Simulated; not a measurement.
# 1T-CaF2 on Pb(111): work function and capacitance, part 2 of 2

Wanted: Δφ, ε and EOT of 1T-CaF2 on Pb(111).

Plane-wave DFT, PBEsol, built-in PAW.

So far, work function, upper face (eV): step 2 (the bare metal) 4.00; step 3 (7 atoms, units 1) 3.77; step 7 (10 atoms, units 2) 3.77.

### 10. Response with the atoms held, 10 atoms, units 2

This step: plane-wave DFT, PBEsol, built-in PAW; a film on a metal in a field, atoms held.

This step gave:

```yaml
equivalent_conductor_thickness_p_eps_0ae: 15.95 Å
distance_between_the_outer_atoms: 18.50 Å
vacuum_equivalent_thickness: 4.323 Å
film_thickness: 10.21 Å
```

Local field over the applied field, running mean. From the potentials at -0.1 and 0.1 V/Å; running mean over 2.807 and then 4.538 Å. Table of local field over applied field by z:

```csv
z (Å),local field over applied field
5,0.899
6,0.754
7,0.555
8,0.343
9,0.162
10,0.0476
11,0.00387
12,1.3e-4
13,8.8e-4
14,0.00161
15,0.00234
16,0.0299
17,0.104
18,0.209
19,0.310
20,0.394
21,0.470
22,0.535
23,0.578
24,0.596
25,0.588
26,0.574
27,0.593
28,0.671
29,0.791
30,0.903
31,0.971
```

The induced electron density oscillates, so the rows of the table below give means over windows of 1 Å about each position, cut where the curve ends. Its maxima inside the range that stand out by 2 % of the span (Å: e/Å³ per V/Å): 7.6: 0.00345, 10.0: 6.5e-4, 12.3: -1.5e-5, 13.6: 2.0e-4, 15.4: 2.4e-4, 17.2: 2.9e-4, 20.0: 0.00163, 20.8: 0.00170, 21.7: 6.0e-5, 22.7: -8.8e-4, 25.0: 0.00261, 25.7: 0.00170, 26.8: 1.0e-4, 27.7: -7.3e-4. Its minima: 9.1: -3.3e-4, 10.9: -3.1e-4, 12.7: -2.0e-4, 14.2: 1.2e-5, 16.3: -5.4e-4, 18.5: -0.00311, 20.5: 2.5e-4, 21.4: -1.4e-4, 22.3: -0.00175, 23.2: -0.00261, 25.4: 8.0e-4, 26.5: -7.6e-5, 27.4: -0.00182, 28.1: -0.00273.

Electrons, planar mean, per unit field. Table of induced electron density by z; means over each step:

```csv
z (Å),induced electron density (e/Å³ per V/Å)
5,1.3e-4
6,6.7e-4
7,0.00239
8,0.00231
9,-1.4e-4
10,3.6e-4
11,-2.1e-4
12,-6.1e-5
13,-6.6e-5
14,8.7e-5
15,1.6e-4
16,-2.1e-4
17,1.1e-4
18,-0.00148
19,-0.00204
20,8.7e-4
21,7.1e-4
22,-6.8e-4
23,-0.00185
24,-2.3e-4
25,0.00190
26,8.2e-4
27,-6.7e-4
28,-0.00192
29,-9.1e-4
30,-9.2e-5
31,-6.4e-6
```

From the metal's top layer to the film's top atom it is 10.2 Å, gap included. Seen from far outside, the potential is that of a bare conductor whose surface lies 4.32 Å under the top atom: the vacuum-equivalent thickness, 4.32 Å.

### 11. Film on the metal, relaxed, 13 atoms, units 3

This step: plane-wave DFT, PBEsol, built-in PAW.

System of this step: 3 units of 1T-CaF2 on Pb(111). The cell holds 13 atoms: 4 Pb, 6 F and 3 Ca. Cell: a = 3.580 Å, b = 3.580 Å, c = 40.434 Å, α = 90.0°, β = 90.0°, γ = 120.0°. Regions: metal, 4 atoms (4 Pb); film, 9 atoms (6 F and 3 Ca). Vacuum lies along c.

Input file input.yaml:

```yaml
crystal:
  lattice:
    - [3.58, 0.0, 0.0]
    - [-1.79, 3.1003709455, 0.0]
    - [0.0, 0.0, 40.4342132613]
  atoms:
    - { symbol: Pb, position: [0.0, 0.0, 0.2225837793] }
    - { symbol: Pb, position: [0.66666667, 0.33333333, 0.2920000557] }
    - { symbol: Pb, position: [0.33333333, 0.66666667, 0.3614163321] }
    - { symbol: Pb, position: [0.0, 0.0, 0.4308326085] }
    - { symbol: F, position: [0.0, 0.0, 0.5075003547] }
    - { symbol: Ca, position: [0.33333333, 0.66666667, 0.5302279545] }
    - { symbol: F, position: [0.66666666, 0.33333334, 0.5529555542] }
    - { symbol: F, position: [0.0, 0.0, 0.619730688] }
    - { symbol: Ca, position: [0.33333333, 0.66666667, 0.6424582877] }
    - { symbol: F, position: [0.66666666, 0.33333334, 0.6651858875] }
    - { symbol: F, position: [0.0, 0.0, 0.7319610212] }
    - { symbol: Ca, position: [0.33333333, 0.66666667, 0.754688621] }
    - { symbol: F, position: [0.66666666, 0.33333334, 0.7774162207] }
kpoints:
  mp_grid: { grid: [12, 12, 1] }
hamiltonian:
  xc: pbesol
scf:
  occupations: { method: fermi_dirac, width: 0.1 }
  convergence: { dr2_threshold: 1.0e-09 }
efield:
  axis: 3
  dipole_correction: true
  ramp_position: 0.97
  ramp_width: 0.06
relax:
  f_tol: 0.01
  max_steps: 90
  constraints: [{ sites: [0, 1] }]
output:
  write_potential: true
  write_density: true
  volumetric_format: npy
```

Launch:

```bash
$ dft run input.yaml --threads 4 --pin off --max-ram 12288MiB --backend cpu --events-out ev --progress --plain --runs-dir out
```

Run time: 3.2 min. Hardware: 4 threads of Arm Neoverse V1, shared host; peak memory 1.3 GiB.

Relaxation path:

```csv
step,energy less that of the first step (eV),largest force component (eV/Å)
1,0.0000,0.2396
2,-0.0209,0.0378
3,-0.0223,0.0074
4,-0.0235,0.0235
5,-0.0257,0.0237
6,-0.0272,0.0102
7,-0.0280,0.0026
8,-0.0283,0.0017
9,-0.0284,0.0009
```

Forces are held to the 6 operations that the run works with; a distortion that breaks them can't arise in this run.

The atoms that moved most (Å):

```csv
atom,dx,dy,dz,length
F13,0.000,0.000,1.080,1.080
Ca12,0.000,0.000,1.067,1.067
F11,0.000,0.000,1.052,1.052
F10,0.000,0.000,0.602,0.602
Ca9,0.000,0.000,0.588,0.588
F8,0.000,0.000,0.573,0.573
F7,0.000,0.000,0.151,0.151
Ca6,0.000,0.000,0.136,0.136
```

Running mean over 2.807 and then 4.538 Å of the planar mean; the ramp of the sawtooth is left out. The electron's electrostatic potential energy less the Fermi level by z:

z (Å), electron's electrostatic potential energy less the Fermi level (eV) and a bar from the least value:
```
        4       3.95 ##############################
        6       2.49 #########################
        8      -1.40 #############
       10      -4.69 ##
       12      -5.08 #
       14      -5.25 
       16      -5.13 
       18      -3.09 #######
       20      -3.15 #######
       22      -2.93 ########
       24      -2.13 ##########
       26      -2.84 ########
       28      -2.40 #########
       30      -2.33 ##########
       32      -2.79 ########
       34       0.64 ###################
       36       3.59 #############################
```

The relaxation took 9 steps and lowered the energy by 0.028 eV; the largest force on the free atoms ends at 8.6e-4 eV/Å.

By hand: a sheet of dipoles makes a step −p/(ε₀A) in the electron's potential. With e/ε₀ = 180.95 V·Å, p = 0.01255 e·Å and A = 11.10 Å², that is −180.95 × (0.01255) / 11.10 = -0.205 eV, and the two vacuum levels of the run differ by -0.205 eV.

The work function is now 3.77 eV, -0.23 eV from the bare metal.

### 12. Single point, 13 atoms, units 3, field 0.1 V/Å

Input file input.yaml:

```yaml
crystal:
  lattice:
    - [3.58, 0.0, 0.0]
    - [-1.79, 3.1003709455, 0.0]
    - [0.0, 0.0, 40.4342132613]
  atoms:
    - { symbol: Pb, position: [0.0, 0.0, 0.2225837793] }
    - { symbol: Pb, position: [0.6666666667, 0.3333333333, 0.2920000557] }
    - { symbol: Pb, position: [0.3333333333, 0.6666666667, 0.3613036591] }
    - { symbol: Pb, position: [0.0, 0.0, 0.42764627] }
    - { symbol: F, position: [0.0, 0.0, 0.5106284327] }
    - { symbol: Ca, position: [0.3333333333, 0.6666666667, 0.5335825415] }
    - { symbol: F, position: [0.6666666667, 0.3333333333, 0.5566849652] }
    - { symbol: F, position: [0.0, 0.0, 0.6338940658] }
    - { symbol: Ca, position: [0.3333333333, 0.6666666667, 0.6569907967] }
    - { symbol: F, position: [0.6666666667, 0.3333333333, 0.6800855386] }
    - { symbol: F, position: [0.0, 0.0, 0.7579830187] }
    - { symbol: Ca, position: [0.3333333333, 0.6666666667, 0.7810758741] }
    - { symbol: F, position: [0.6666666667, 0.3333333333, 0.8041346656] }
kpoints:
  mp_grid: { grid: [12, 12, 1] }
hamiltonian:
  xc: pbesol
scf:
  occupations: { method: fermi_dirac, width: 0.1 }
  convergence: { dr2_threshold: 1.0e-10 }
efield:
  axis: 3
  dipole_correction: true
  ramp_position: 0.97
  ramp_width: 0.06
  amplitude: 0.1
output:
  write_potential: true
  write_density: true
  volumetric_format: npy
```

Run time: 39 s. Hardware: 4 threads; peak memory 1.4 GiB.

The dipole is 0.123 e·Å.

### 13. Atoms held, 13 atoms, units 3, field -0.1 V/Å

Changes to input.yaml since step 12:

```diff
@@ -31,3 +31,3 @@
   ramp_width: 0.06
-  amplitude: 0.1
+  amplitude: -0.1
 output:
```

Wall time 38 s (4 threads); peak memory 1.4 GiB.

The dipole is -0.0981 e·Å.

### 14. Response with the atoms held, 13 atoms, units 3

This step: plane-wave DFT, PBEsol, built-in PAW; a film on a metal in a field, atoms held.

Local field over the applied field, running mean. From the potentials at -0.1 and 0.1 V/Å; running mean over 2.807 and then 4.538 Å. Local field over applied field against z:

z (Å), local field over applied field and a bar:
```
        5      0.899 ##############################
        6      0.754 #########################
        7      0.555 ##################
        8      0.343 ###########
        9      0.161 #####
       10      0.048 ##
       11      0.004 
       12      0.000 
       13      0.001 
       14      0.002 
       15      0.002 
       16      0.030 #
       17      0.104 ###
       18      0.210 #######
       19      0.310 ##########
       20      0.395 #############
       21      0.470 ################
       22      0.534 ##################
       23      0.577 ###################
       24      0.595 ####################
       25      0.587 ####################
       26      0.571 ###################
       27      0.570 ###################
       28      0.588 ####################
       29      0.601 ####################
       30      0.591 ####################
       31      0.575 ###################
       32      0.593 ####################
       33      0.670 ######################
       34      0.790 ##########################
       35      0.902 ##############################
```

From the metal's top layer to the film's top atom it is 15.2 Å, gap included. Seen from far outside, the potential is that of a bare conductor whose surface lies 7.25 Å under the top atom: the vacuum-equivalent thickness, 7.25 Å.

### 15. Work function against thickness

This step: plane-wave DFT, PBEsol, built-in PAW; work function against the film's thickness.

The runs are now put side by side.

Work function, upper face against units of the film:

```csv
units of the film,"work function, upper face (eV)"
0.00,4.00
1.00,3.77
2.00,3.77
3.00,3.77
```

Table of dipole along the normal by units of the film:

```csv
units of the film,dipole along the normal (e·Å)
0.00,-0.00189
1.00,0.0128
2.00,0.0126
3.00,0.0125
```

### 16. Capacitance series, atoms held

This step: plane-wave DFT, PBEsol, built-in PAW; capacitance of a film on a metal against thickness, atoms held.

Films in series add their inverse capacitances, so the voltage drop grows with thickness at the rate 1/ε.

Numbers from this step:

- slope: 0.5834
- ε of the interior: 1.714
- intercept of the fit: -1.633 Å

Vacuum-equivalent thickness against film thickness:

```csv
film thickness (Å),vacuum-equivalent thickness (Å)
5.21,1.40
10.21,4.32
15.22,7.25
```

By hand, from the thinnest and the thickest film: slope = (7.248 − 1.404) / (15.223 − 5.206) = 0.583, so ε = 1/0.583 = 1.71.

### 17. A changed input

This step: plane-wave DFT, PBEsol, built-in PAW.

System of this step: 1 unit of 1T-CaF2 on Pb(111). The cell holds 7 atoms: 4 Pb, 2 F and 1 Ca. Its edges and angles: a = 3.580 Å, b = 3.580 Å, c = 31.358 Å, α = 90.0°, β = 90.0°, γ = 120.0°. Regions: metal, 4 atoms (4 Pb); film, 3 atoms (2 F and 1 Ca). Vacuum lies along c.

An input spoilt on purpose, to show how the run answers: it repeats the earlier run at 0.1 V/Å, 1 unit with scf.occupations from method: fermi_dirac, width: 0.1 removed, and scf.max_iter set to 100.

Input file input.yaml:

```yaml
crystal:
  lattice:
    - [3.58, 0.0, 0.0]
    - [-1.79, 3.1003709455, 0.0]
    - [0.0, 0.0, 31.3583228023]
  atoms:
    - { symbol: Pb, position: [0.0, 0.0, 0.2870051455] }
    - { symbol: Pb, position: [0.6666666667, 0.3333333333, 0.3765122452] }
    - { symbol: Pb, position: [0.3333333333, 0.6666666667, 0.4657621244] }
    - { symbol: Pb, position: [0.0, 0.0, 0.5512807289] }
    - { symbol: F, position: [0.0, 0.0, 0.6579848578] }
    - { symbol: Ca, position: [0.3333333333, 0.6666666667, 0.6875701366] }
    - { symbol: F, position: [0.6666666667, 0.3333333333, 0.7173065124] }
kpoints:
  mp_grid: { grid: [12, 12, 1] }
hamiltonian:
  xc: pbesol
scf:
  convergence: { dr2_threshold: 1.0e-10 }
  max_iter: 100
efield:
  axis: 3
  dipole_correction: true
  ramp_position: 0.9574
  ramp_width: 0.0694
  amplitude: 0.1
output:
  write_potential: true
  write_density: true
  volumetric_format: npy
```

The job ended after 0.02 s (4 threads; peak memory 0.022 GiB).

The program refused the input before any cycle.

The program's message: “Error: YAML parse error: `scf.occupations.method` is required: fixed only where the cell keeps a band gap throughout the run, explicit beside scf.occupations.values (under evaluate: without them), els …”

The fault put into the input: no occupation method.

### 18. Varying the input: scf.mixing.preconditioner = "local_kerker"

Another changed input: it repeats the earlier run at 0.1 V/Å, 1 unit with scf.mixing.preconditioner to local_kerker.

Changes to input.yaml since step 17:

```diff
@@ -18,4 +18,5 @@
 scf:
+  occupations: { method: fermi_dirac, width: 0.1 }
   convergence: { dr2_threshold: 1.0e-10 }
-  max_iter: 100
+  mixing: { preconditioner: local_kerker }
 efield:
```

Wall time 23 s (4 threads); peak memory 0.82 GiB; 88 s of CPU time.

Numbers from this step:

* energy at zero smearing: -50419.6686 eV
* dipole along the normal: 0.09790 e·Å

```csv
quantity,this run,earlier run,difference
dipole along the normal (e·Å),0.09790,0.09791,-3.8e-6
```

The dipole moves by under 0.5 % or 5e-5 e·Å. The run took 32 SCF cycles against 14.

### 19. Summary of results

```
work function of the strained metal              : 4.00 eV
work function with 1 unit                        : 3.77 eV
work function with 2 units                       : 3.77 eV
work function with 3 units                       : 3.77 eV
electronic ε of the film                         : 1.71
vacuum-equivalent thickness, 3 units, atoms held : 7.25 Å
```

In words: The thickest film changes the work function by -0.23 eV, to 3.77 eV, and the film's electronic ε comes to 1.71. The change is set by the first layers and then levels off. Each further ångström of film adds 0.58 Å of vacuum-equivalent thickness with the atoms held. The intercept, -1.6 Å, holds the interface and the free surface together; it counts up to the top atom, and the screening charge reaches about an ångström beyond that. Film thickness counts from the metal's top layer to the film's top atom, and the fit includes the thinnest film, which has no interior. There is no dispersion term, so a weakly bound film may sit too far out, which weakens the change of the work function. The metal is strained by 2.3 % against its tabulated lattice to fit the film, and one registry was run.

[Logs are printed without paths, hosts, clocks, repeated set-up lines and the standing remarks that a program may print on its own settings, such as how far it seeks lower states.]

[Hosts, paths, dates, database ids (printed as entryN), source tags and the programs' standing remarks are cut or masked in the printed files.]

[Maps of the electrostatic potential energy from the program leave out the sawtooth potential of an applied field or a dipole correction, so their vacuum need not be flat; planar profiles and work functions include it.]
